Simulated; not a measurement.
# Transmission past a defect: armchair SiC nanoribbon (N = 3, H edges), N in place of one edge or surface Si

Wanted: the relaxed defect and the transmission past it, beside the channels of the perfect wire.

Program: an electronic-structure code. Level of theory: DFT PBE, plane waves, PAW; relaxation of a wire's period, in the first sound run; inputs show where later runs differ. Results are calculated unless marked as measured.

## (1) The starting structure

The cell holds 10 atoms: 3 Si, 3 C and 4 H. Cell: a = 12.560 Å, b = 7.000 Å, c = 5.370 Å, α = 90.0°, β = 90.0°, γ = 90.0°. Vacuum lies along a and b. The structure's axis is c.

## (2) Relaxation of atoms and period

Band widths follow the bond lengths, so the wire is relaxed first. The atoms and the third cell vector are free; the box across stays fixed as vacuum. A Fermi-Dirac smearing is set since the result may be a metal. The pressure printed is a third of the stress's trace over the whole box, vacuum included; only the stress along the axis is relaxed.

The input, input.yaml:

```yaml
crystal:
  lattice:
    - [12.56, 0.0, 0.0]
    - [0.0, 7.0, 0.0]
    - [0.0, 0.0, 5.37]
  atoms:
    - { symbol: Si, position: [0.376572936, 0.5, 0.0] }
    - { symbol: Si, position: [0.623417756, 0.5, 0.0] }
    - { symbol: C, position: [0.376572936, 0.5, 0.333333333] }
    - { symbol: C, position: [0.623417756, 0.5, 0.333333333] }
    - { symbol: H, position: [0.302795294, 0.5, 0.432960894] }
    - { symbol: H, position: [0.697195398, 0.5, 0.432960894] }
    - { symbol: Si, position: [0.499995346, 0.5, 0.5] }
    - { symbol: C, position: [0.499995346, 0.5, 0.833333333] }
    - { symbol: H, position: [0.27866242, 0.5, 0.867783985] }
    - { symbol: H, position: [0.721328272, 0.5, 0.867783985] }
kpoints:
  mp_grid: { grid: [1, 1, 15] }
scf:
  occupations: { method: fermi_dirac, width: 0.05 }
hamiltonian:
  xc: pbe
relax:
  cell: { fix: [a, b, alpha, beta, gamma] }
  max_steps: 60
```

The run is started by

```
$ dft run input.yaml --threads 16 --pin off --max-ram 61440MiB --backend cuda --events-out ev --progress --plain --runs-dir out --max-vram 78GiB
```

Numbers of over 12 decimals in the logs are rounded to 6 here.

Output:

```text
Engine: dft, aarch64-unknown-linux-gnu
Pseudopotentials: kind: paw
Pseudopotential: Si, paw, valence charge 4, recommended cutoff 420 eV (normal), Si.paw
Pseudopotential: C, paw, valence charge 4, recommended cutoff 420 eV (normal), C.paw
Pseudopotential: H, paw, valence charge 1, recommended cutoff 420 eV (normal), H.paw
Functional definition: PBE
  parameter kappa = 0.804
  parameter beta = 0.066725
  exchange = pbe_x(kappa = kappa, mu = beta*pi^2/3)
  correlation = pbe_c(beta = beta)
[...]
Crystal: 10 atoms, lattice volume = 472.130 Å³
Basis set: ecut = 420 eV, 9203 PW (Γ), exchange–correlation on 180×96×72 points (8 copies of the dense FFT grid, shifted against one another)
Bands: 24, of which v1, the nominal top of the filled ones, is band 14 counted from 1 (13 counted from 0)
Symmetry: 4 space group operations
Space group: Pmm2 (ITA 25), of the structure as read, at distance tolerance 7.8e-5 Å
k-points: 8 of 15 (time reversal used)
Non-local potential: Si, projectors of the file, l = 0: 2, l = 1: 2, l = 2: 2
Non-local potential: C, projectors of the file, l = 0: 2, l = 1: 2, l = 2: 1
Non-local potential: H, projectors of the file, l = 0: 2, l = 1: 1
PAW form: soft (Blöchl's): semilocal exchange-correlation on the pseudo side does not see the compensation charge
PAW one-centre angular grid: Si, 110 points (default); XC on 64 Gauss nodes
PAW one-centre angular grid: C, 110 points (default); XC on 64 Gauss nodes
PAW one-centre angular grid: H, 110 points (default); XC on 64 Gauss nodes
Initial density: superposition of atomic densities (neutral atoms: chi_scale 0, normalization atom), corrected by the library's trained network
Initial wavefunctions: pseudopotential atomic-orbital guess
[...]
Functional: x = pbe(κ = 0.804, μ = 0.219515), c = pbe(β = 0.066725)
SCF iter   1: F=—  HF=-2720.753744 eV  |F-HF|=—  |Δ(HF+E_count)|=         —  Δρ=2.03e-3  dr2=2.42e-2  ethr=1.77e-3  ⟨swp⟩=9.1  Hψ=1362  notcnv=0  defer=5
preconditioner: auto → Resta (q_TF=auto, 1.704 Å⁻¹)  ε∞=1.8  [insulator: Δε(μ)=2.285 eV  Ē_g=10.134 eV  σ=0.050 eV  W_gap=1.00  n_scr=38 (ndim 8)  ℏωp=9.0 eV  f_vac=0.629  D(μ)=0.00/eV (n_scr^D=0)  ε∞_Penn≈1.8  vacuum switching on, ρ_ref=7.4e-3 e/Å³]
SCF iter   2: F=—  HF=-2720.766013 eV  |F-HF|=—  |Δ(HF+E_count)|=   1.23e-2  Δρ=9.42e-4  dr2=5.39e-3  ethr=8.64e-5  ⟨swp⟩=2.5  Hψ=375  notcnv=0  defer=35
[...]
SCF iter   8: F=-2720.771427 eV  HF=-2720.771426 eV  |F-HF|=1.18e-8  |Δ(HF+E_count)|=   2.64e-8  Δρ=1.37e-6  dr2=7.13e-9  ethr=3.57e-10  ⟨swp⟩=5.0  Hψ=615  notcnv=0
SCF 1 converged in 8 iterations: F = -2720.771427 eV  dr2 = 7.13e-9
  greatest PAW one-centre occupation: 0.652 electrons in one spin orbital (limit 2), on the C atom at site 3 (counted from 0), in its partial waves of l = 0
relax step   1: F+E_penalty+E_count = -2720.77142651 eV  Δ(F+E_penalty+E_count) = +0.000e0 eV  max|allowed force component| = 1.907e0 eV/Å  Δτ_max = 0.0000 Å  P = +0.203 GPa  Ω = 472.130 Å³  fix = [a, b, alpha, beta, gamma]  reactions: a +0.621, b +0.232 GPa  (8 SCF iters, dr2 threshold 1.00e-7 eV, accepted)
[...]
Crystal: 10 atoms, lattice volume = 476.411 Å³
Basis set: ecut = 420 eV, 9305 PW (Γ), exchange–correlation on 180×96×72 points (8 copies of the dense FFT grid, shifted against one another)
[...]
iter 1 solved again at ethr=9.28e-5 eV; its pass at ethr=3.10e-3 eV (dr2=2.60e-2 eV) is discarded
SCF iter   1: F=—  HF=-2720.950157 eV  |F-HF|=—  |Δ(HF+E_count)|=         —  Δρ=2.83e-3  dr2=2.64e-2  ethr=9.28e-5  ⟨swp⟩=2.4  Hψ=1258  notcnv=0
preconditioner: auto → Resta (q_TF=auto, 1.701 Å⁻¹)  ε∞=1.8  [insulator: Δε(μ)=2.354 eV  Ē_g=10.121 eV  σ=0.050 eV  W_gap=1.00  n_scr=38 (ndim 8)  ℏωp=9.0 eV  f_vac=0.631  D(μ)=0.00/eV (n_scr^D=0)  ε∞_Penn≈1.8  vacuum switching on, ρ_ref=7.4e-3 e/Å³]
SCF iter   2: F=—  HF=-2720.944647 eV  |F-HF|=—  |Δ(HF+E_count)|=   5.51e-3  Δρ=1.25e-3  dr2=4.68e-3  ethr=9.28e-5  ⟨swp⟩=2.6  Hψ=283  notcnv=0
[...]
SCF iter   7: F=-2720.944424 eV  HF=-2720.944424 eV  |F-HF|=2.80e-8  |Δ(HF+E_count)|=   3.13e-8  Δρ=3.64e-6  dr2=5.20e-8  ethr=3.57e-9  ⟨swp⟩=5.0  Hψ=606  notcnv=0
SCF 2 converged in 7 iterations: F = -2720.944424 eV  dr2 = 5.20e-8
[...]
relax step   2: F+E_penalty+E_count = -2720.94442428 eV  Δ(F+E_penalty+E_count) = -1.730e-1 eV  max|allowed force component| = 7.861e-1 eV/Å  Δτ_max = 0.0435 Å  P = +0.044 GPa  Ω = 476.411 Å³  energy of the carried Pulay correction = -1.452e-3 eV  fix = [a, b, alpha, beta, gamma]  reactions: a +0.199, b +0.221 GPa  (7 SCF iters, dr2 threshold 1.00e-6 eV, accepted)
[...]
relax step   3: F+E_penalty+E_count = -2720.97533423 eV  Δ(F+E_penalty+E_count) = -3.091e-2 eV  max|allowed force component| = 7.346e-2 eV/Å  Δτ_max = 0.0257 Å  P = +0.108 GPa  Ω = 478.333 Å³  energy of the carried Pulay correction = -2.100e-3 eV  fix = [a, b, alpha, beta, gamma]  reactions: a +0.056, b +0.214 GPa  (6 SCF iters, dr2 threshold 1.00e-6 eV, accepted)
[...]
relax step   4: F+E_penalty+E_count = -2720.97584425 eV  Δ(F+E_penalty+E_count) = -5.100e-4 eV  max|allowed force component| = 1.430e-2 eV/Å  Δτ_max = 0.0043 Å  P = +0.073 GPa  Ω = 478.401 Å³  energy of the carried Pulay correction = -2.123e-3 eV  fix = [a, b, alpha, beta, gamma]  reactions: a +0.004, b +0.214 GPa  (5 SCF iters, dr2 threshold 3.37e-7 eV, accepted)
[...]
relax step   5: F+E_penalty+E_count = -2720.97586607 eV  Δ(F+E_penalty+E_count) = -2.181e-5 eV  max|allowed force component| = 8.973e-3 eV/Å  Δτ_max = 0.0021 Å  P = +0.070 GPa  Ω = 478.473 Å³  energy of the carried Pulay correction = -2.147e-3 eV  fix = [a, b, alpha, beta, gamma]  reactions: a -0.003, b +0.214 GPa  (5 SCF iters, dr2 threshold 1.28e-8 eV, accepted)
[...]
relax step   6: F+E_penalty+E_count = -2720.97812753 eV  Δ(F+E_penalty+E_count) = -2.261e-3 eV  max|allowed force component| = 9.768e-3 eV/Å  Δτ_max = 0.0000 Å  P = +0.074 GPa  Ω = 478.473 Å³  fix = [a, b, alpha, beta, gamma]  reactions: a -0.003, b +0.217 GPa  stress off target by 8.37e-3 GPa on what of the cell is left free  SCF on the basis re-selected at this cell (its energy is not comparable with the rows above)  (6 SCF iters)
basis re-selected at this cell: Δ(F+E_penalty+E_count) = -2.261e-3 eV, ΔP = +0.004 GPa vs the last step (what re-selecting the basis moved, of the pressure what is left beyond the Pulay correction that the steps carried, after the strain that the cell walked since its last selection, with what the two solves' SCF thresholds leave and, on support functions, any second-order correction that the steps lacked; it is no measure of the basis error at this ecutwfc). The dense FFT grid was sized anew with the basis: this SCF ran on 90×48×40 points, the steps before it on 90×48×36, so part of this shift can come from that change (see relax.cell in the input reference). [rest of the remark cut]
SCF converged after 6 iterations
Free energy (F): -2720.978128 eV
Harris-Foulkes:  -2720.978128 eV  (|F-HF|=8.64e-12)
Internal energy: -2720.978128 eV  (E = F + TS)
E sigma→0 (E₀):  -2720.978128 eV
Fermi energy:    -1.754729 eV
--- Per-component energies (eV) ---
  E_band       = -234.938521
  E_kinetic    = 445.411430
  E_local      = -2917.387674  (includes V_loc(G=0)·N_el)
  E_nonlocal   = 165.528729
  E_hartree    = 1232.018549
  E_xc         = -343.894939
  E_vxc        = -362.300011  (∫ρ·V_xc dr)
  E_paw        = -1838.444855  (= ΣΔE_a)
  E_vpaw       = -30.222988  (= ΣTr[D̂ρ^β])
  E_aug_tail   = -0.005073  (compensation charges beyond the density's cutoff)
  E_ewald      = 535.795707
  E_smearing   = -0.000000  (= −TS)
  E_closure    = 0.000000  (closes the sum)
  Σ components = -2720.978128   (vs F -2720.978128, Δ=0.00e0)
--- Forces (eV/Å), atoms counted from 1 ---
  atom   1  Si    -0.00634097     0.00000000    -0.00364928
  atom   2  Si     0.00634097    -0.00000000    -0.00364928
  atom   3  C      0.00412658    -0.00000000     0.00976809
  atom   4  C     -0.00412658     0.00000000     0.00976809
  atom   5  H     -0.00084238     0.00000000    -0.00664216
  atom   6  H      0.00084238    -0.00000000    -0.00664216
  atom   7  Si    -0.00000000    -0.00000000    -0.00563218
  atom   8  C     -0.00000000     0.00000000     0.00031148
  atom   9  H      0.00428065    -0.00000000     0.00318416
  atom  10  H     -0.00428065     0.00000000     0.00318416
  max |Σ_I F_I| component: 9.20e-7 eV/Å
--- Stress (GPa, compression-positive) ---
       -0.003141      -0.000000       0.000000
       -0.000000       0.217046       0.000000
        0.000000       0.000000       0.008373
  P = ⅓ Tr σ = 0.0741 GPa (0.741 kbar)
--- Band table (eV; the first three rows and the last of 8) ---
  k-point 0: bands = [... 10 lower, -5.1894, -5.1615, -3.5974, -2.9536, -0.5562, 0.3857, 0.5859, 1.0003, ... 6 higher]
  k-point 1: bands = [... 10 lower, -5.2069, -5.1681, -3.5905, -3.0270, -0.4793, 0.3510, 0.5935, 1.0197, ... 6 higher]
  k-point 2: bands = [... 10 lower, -5.2566, -5.1972, -3.5706, -3.2204, -0.2760, 0.2555, 0.6180, 1.0775, ... 6 higher]
  k-point 7: bands = [... 10 lower, -5.5518, -4.9986, -4.5567, -3.4214, -0.3179, 1.0993, 1.2770, 1.3646, ... 6 higher]
--- Relaxed structure (5 steps of the walk, 5 accepted, 1 SCFs on fresh bases) ---
  F+E_penalty+E_count = -2720.97812753 eV   max|allowed force component| = 9.768e-3 eV/Å   (the final SCF, on the basis selected at the relaxed cell)
  cell:  # Å, volume = 478.4730 Å³
    - [12.56, 0.0, 0.0]
    - [0.0, 7.0, 0.0]
    - [0.0, 0.0, 5.442141]
  atoms:
    - { symbol: Si, position: [0.380746, 0.500000, 0.00837258] }
    - { symbol: Si, position: [0.619245, 0.500000, 0.00837258] }
    - { symbol: C, position: [0.379023, 0.500000, 0.329568] }
    - { symbol: C, position: [0.620968, 0.500000, 0.329568] }
    - { symbol: H, position: [0.302206, 0.500000, 0.423350] }
    - { symbol: H, position: [0.697785, 0.500000, 0.423350] }
    - { symbol: Si, position: [0.499995, 0.500000, 0.499894] }
    - { symbol: C, position: [0.499995, 0.500000, 0.831325] }
    - { symbol: H, position: [0.277266, 0.500000, 0.873845] }
    - { symbol: H, position: [0.722725, 0.500000, 0.873845] }
```

It took 3 s on 1 × NVIDIA GB200 with 16 threads of Arm Neoverse V2, shared host; peak memory 1.3 GiB; 12 s of CPU time.

Relaxation path:

| step | energy less that of the first step (eV) | largest force component (eV/Å) | pressure (GPa) | volume (Å³) |
| --- | --- | --- | --- | --- |
| 1 | 0.0000 | 1.9068 | 0.20 | 472.13 |
| 2 | -0.1730 | 0.7861 | 0.04 | 476.41 |
| 3 | -0.2039 | 0.0735 | 0.11 | 478.33 |
| 4 | -0.2044 | 0.0143 | 0.07 | 478.40 |
| 5 | -0.2044 | 0.0090 | 0.07 | 478.47 |
| 6* | -0.2067 | 0.0098 | 0.07 | 478.47 |

Relaxation steps marked * repeat the geometry before them on a plane-wave basis chosen anew for their cell, so energy and pressure can jump there.

The run keeps the 4 symmetry operations that it works with, so distortions that break them were not tested.

| cell as run | before | after | change |
| --- | --- | --- | --- |
| c (Å) | 5.370 | 5.442 | +1.3 % |

The atoms that moved most (Å, along periodic axes as changes of fractional coordinates times the final cell, across vacuum about the mean position):

| atom | dx | dy | dz | length |
| --- | --- | --- | --- | --- |
| Si2 | -0.052 | 0.000 | 0.046 | 0.069 |
| Si1 | 0.052 | 0.000 | 0.046 | 0.069 |
| H6 | 0.007 | 0.000 | -0.052 | 0.053 |
| H5 | -0.007 | 0.000 | -0.052 | 0.053 |
| H9 | -0.018 | 0.000 | 0.033 | 0.037 |
| H10 | 0.018 | 0.000 | 0.033 | 0.037 |
| C4 | -0.031 | 0.000 | -0.020 | 0.037 |
| C3 | 0.031 | 0.000 | -0.020 | 0.037 |

Final coordinates:

```cif
data_structure
_symmetry_space_group_name_H-M 'P 1'
_symmetry_Int_Tables_number 1
_cell_length_a 12.5600
_cell_length_b 7.0000
_cell_length_c 5.4421
_cell_angle_alpha 90.000
_cell_angle_beta 90.000
_cell_angle_gamma 90.000
_cell_volume 478.47
loop_
_atom_site_label
_atom_site_type_symbol
_atom_site_fract_x
_atom_site_fract_y
_atom_site_fract_z
_atom_site_occupancy
Si1 Si 0.38075 0.50000 0.00837 1
Si2 Si 0.61925 0.50000 0.00837 1
C3 C 0.37902 0.50000 0.32957 1
C4 C 0.62097 0.50000 0.32957 1
H5 H 0.30221 0.50000 0.42335 1
H6 H 0.69778 0.50000 0.42335 1
Si7 Si 0.50000 0.50000 0.49989 1
C8 C 0.50000 0.50000 0.83132 1
H9 H 0.27727 0.50000 0.87384 1
H10 H 0.72272 0.50000 0.87384 1
```

This step gave:

```
cell length along the wire : 5.442 Å
```

The cell's length comes to 5.442 Å with spin left out.

## (3) Bands of the perfect wire

This step: DFT PBE, plane waves, PAW; channels and complex bands of a perfect wire.

At the relaxed period the Bloch states of the perfect wire are found at each energy: those that move forward count the open channels, and those that decay describe how a disturbance dies away inside the wire itself. An energy step of 0.035 eV is under the 0.039 eV that the program asks for its thermal average at 300 K.

The input, input.yaml:

```yaml
crystal:
  lattice:
    - [12.56, 0.0, 0.0]
    - [0.0, 7.0, 0.0]
    - [0.0, 0.0, 5.4421405707]
  atoms:
    - { symbol: Si, position: [0.380745626, 0.5, 0.008372582] }
    - { symbol: Si, position: [0.619245066, 0.5, 0.008372582] }
    - { symbol: C, position: [0.379022719, 0.5, 0.329568039] }
    - { symbol: C, position: [0.620967973, 0.5, 0.329568039] }
    - { symbol: H, position: [0.302205853, 0.5, 0.423350013] }
    - { symbol: H, position: [0.697784839, 0.5, 0.423350013] }
    - { symbol: Si, position: [0.499995346, 0.5, 0.499894246] }
    - { symbol: C, position: [0.499995346, 0.5, 0.831324679] }
    - { symbol: H, position: [0.277266052, 0.5, 0.873844782] }
    - { symbol: H, position: [0.72272464, 0.5, 0.873844782] }
kpoints:
  mp_grid: { grid: [1, 1, 15] }
scf:
  occupations: { method: fermi_dirac, width: 0.05 }
hamiltonian:
  xc: pbe
output:
  transmission:
    e_range: [-1.5, 1.5]
    de: 0.035
    kmesh: [1, 1]
    reduced_basis: true
    leads: [[0, 0]]
```

Output:

```text
[...]
device memory: the entry about to start is reckoned to put 11.0 GiB on a device that reports 121.2 GiB free (of which the cap on the GPU budget leaves the run 78.0 GiB)
GPU FFT provider: cuFFT
GPU libraries: cuBLAS 13.8.1, cuFFT 12.4.0, cuSOLVER 12.3.2
GPU matrix products: emulated (plane waves: as basis.precision tells), large ones in fixed point in workspaces of 1.00 GiB
Crystal: 10 atoms, lattice volume = 478.473 Å³
Basis set: ecut = 420 eV, 9325 PW (Γ)
Bands: 24, of which v1, the nominal top of the filled ones, is band 14 counted from 1 (13 counted from 0)
Symmetry: 4 space group operations
[...]
k-points: 8 of 15 (time reversal used)
[...]
GPU buffer pool allocated for 172800 grid points (all kernels)
GPU transforms: local potential and band sums: pruned to the plane-wave sphere, on 81×45×40
[...]
SCF iter   1: F=—  HF=-2720.960852 eV  |F-HF|=—  |Δ(HF+E_count)|=         —  Δρ=1.89e-3  dr2=2.20e-2  ethr=1.77e-3  ⟨swp⟩=8.9  Hψ=1352  notcnv=0  defer=3
[...]
SCF iter   7: F=-2720.978196 eV  HF=-2720.978195 eV  |F-HF|=1.91e-7  |Δ(HF+E_count)|=   1.72e-6  Δρ=3.90e-6  dr2=8.18e-8  ethr=3.57e-10  ⟨swp⟩=11.6  Hψ=1056  notcnv=0
SCF 1 converged in 7 iterations: F = -2720.978196 eV  dr2 = 8.18e-8
[...]
transmission: 7 of 7 steps passed
[...]
Second SCF, for the conductance: iteration 1, dr2 1.363e-7 eV
Second SCF, for the conductance: iteration 2, dr2 3.476e-8 eV
Second SCF, for the conductance: iteration 3, dr2 8.673e-9 eV
transmission: 7 of 7 steps passed
SCF converged after 7 iterations
Free energy (F): -2720.978196 eV
[...]
Internal energy: -2720.978196 eV  (E = F + TS)
E sigma→0 (E₀):  -2720.978196 eV
Fermi energy:    -1.754740 eV
[...]
--- Band table (eV; the first three rows and the last of 8) ---
  k-point 0: bands = [... 10 lower, -5.1894, -5.1615, -3.5974, -2.9536, -0.5562, 0.3856, 0.5863, 1.0006, ... 6 higher]
  k-point 1: bands = [... 10 lower, -5.2069, -5.1681, -3.5905, -3.0270, -0.4793, 0.3509, 0.5939, 1.0200, ... 6 higher]
  k-point 2: bands = [... 10 lower, -5.2566, -5.1971, -3.5706, -3.2204, -0.2761, 0.2555, 0.6184, 1.0778, ... 6 higher]
  k-point 7: bands = [... 10 lower, -5.5518, -4.9987, -4.5567, -3.4214, -0.3179, 1.0993, 1.2772, 1.3647, ... 6 higher]
--- Transmission ---
  basis      : 767 plane waves across, 7 finite elements along
  points     : 1, standing for a mesh of 1 x 1
  on the GPU : 1 of these points
  filling    : by a second SCF (3 iterations) under fermi_dirac of width 0.025852 eV on a mesh of 1 x 1 x 23, whose Fermi level is -1.754678 eV
  energies   : 86 from -1.500000 to 1.475000 eV about the Fermi level, 0.035000 eV apart; the leads are filled to 0.000000 eV, and channels, transmission and decay are at 0.005000 eV
  crystal 0  : C3H4Si3, at the sites [0, 0], period 5.4421 Å: whole cells are its period
    offset         : up to 0.0000 Å between an atom of the period and one for which it stands
    filled         : 0.3 meV over the level at which it is neutral
    channels       : 0.000000e0 a spin
    conductance    : 1.2787e-6 S/m² at 300 K; may be off by some 0.0 % by where its bands' edges are placed, 0.0 % from the distance to neutral
    slowest decay  : 0.2089 /Å at (0.0000, 0.0000)
```

The job ended after 61 s (1 × NVIDIA GB200 with 16 threads; peak memory 5.6 GiB; 13 min of CPU time).

The column dr2 measures how far the density is from self-consistency, as an energy; F and HF (Harris–Foulkes) agree once it is small.

Numbers from this step:

| Property | Result |
| --- | --- |
| channels of the lower lead | 0 |
| conductance of the lead as this run defines it | 1.45e-20 G₀ |
| slowest decay in the lead, at its filling level | 0.2089 Å⁻¹ |
| band gap on the path through both edges | 2.397 eV |

Table of open channels of the lead, one spin by energy, zero at the Fermi level:

| energy (eV) | open channels of the lead, one spin |
| --- | --- |
| -1.500 | 1 |
| -1.395 | 1 |
| -1.290 | 1 |
| -1.185 | 0 |
| -1.115 | 0 |
| -1.010 | 0 |
| -0.905 | 0 |
| -0.800 | 0 |
| -0.695 | 0 |
| -0.590 | 0 |
| -0.485 | 0 |
| -0.415 | 0 |
| -0.310 | 0 |
| -0.205 | 0 |
| -0.100 | 0 |
| 0.005 | 0 |
| 0.110 | 0 |
| 0.215 | 0 |
| 0.285 | 0 |
| 0.390 | 0 |
| 0.495 | 0 |
| 0.600 | 0 |
| 0.705 | 0 |
| 0.810 | 0 |
| 0.915 | 0 |
| 0.985 | 0 |
| 1.090 | 0 |
| 1.195 | 0 |
| 1.300 | 1 |
| 1.405 | 1 |

The slowest values at each energy, most degenerate partners merged, listed up to 1.5 1/Å. Im kz of the slowest decaying states against energy, zero at the Fermi level:

| energy (eV) | decay 1 (Å⁻¹) | decay 2 (Å⁻¹) | decay 3 (Å⁻¹) | decay 4 (Å⁻¹) |
| --- | --- | --- | --- | --- |
| -1.395 | 0.339 | 0.390 | 0.403 | 0.545 |
| -1.185 | 0.0334 | 0.394 | 0.398 | 0.408 |
| -1.010 | 0.116 | 0.395 | 0.411 | 0.424 |
| -0.800 | 0.158 | 0.397 | 0.414 | 0.441 |
| -0.590 | 0.184 | 0.396 | 0.415 | 0.448 |
| -0.415 | 0.197 | 0.395 | 0.414 | 0.447 |
| -0.205 | 0.206 | 0.393 | 0.413 | 0.440 |
| 0.005 | 0.209 | 0.390 | 0.410 | 0.428 |
| 0.215 | 0.205 | 0.385 | 0.406 | 0.410 |
| 0.390 | 0.197 | 0.380 | 0.39 | 0.402 |
| 0.600 | 0.181 | 0.360 | 0.373 | 0.395 |
| 0.810 | 0.154 | 0.322 | 0.365 | 0.387 |
| 0.985 | 0.120 | 0.281 | 0.357 | 0.379 |
| 1.195 | 0.0155 | 0.211 | 0.346 | 0.367 |
| 1.405 | 0.0710 | 0.334 | 0.353 | 0.547 |

By hand: a barrier of this wire, of length L, would pass T ∝ exp(−2κL) at this energy; with κ = 0.209 Å⁻¹ one decade takes ln 10 / (2κ) = 5.51 Å.

At the computed energy nearest the Fermi level there are 0 channels a spin, and the thermal average gives 1.5e-20 G₀; the gap is 2.40 eV.

(Part 1 of 3 ends here.)

[Logs are printed without paths, hosts, clocks, repeated set-up lines and the standing remarks that a program may print on its own settings, such as how far it seeks lower states.]

[Hosts, paths, dates, database ids (printed as entryN), source tags and the programs' standing remarks are cut or masked in the printed files.]
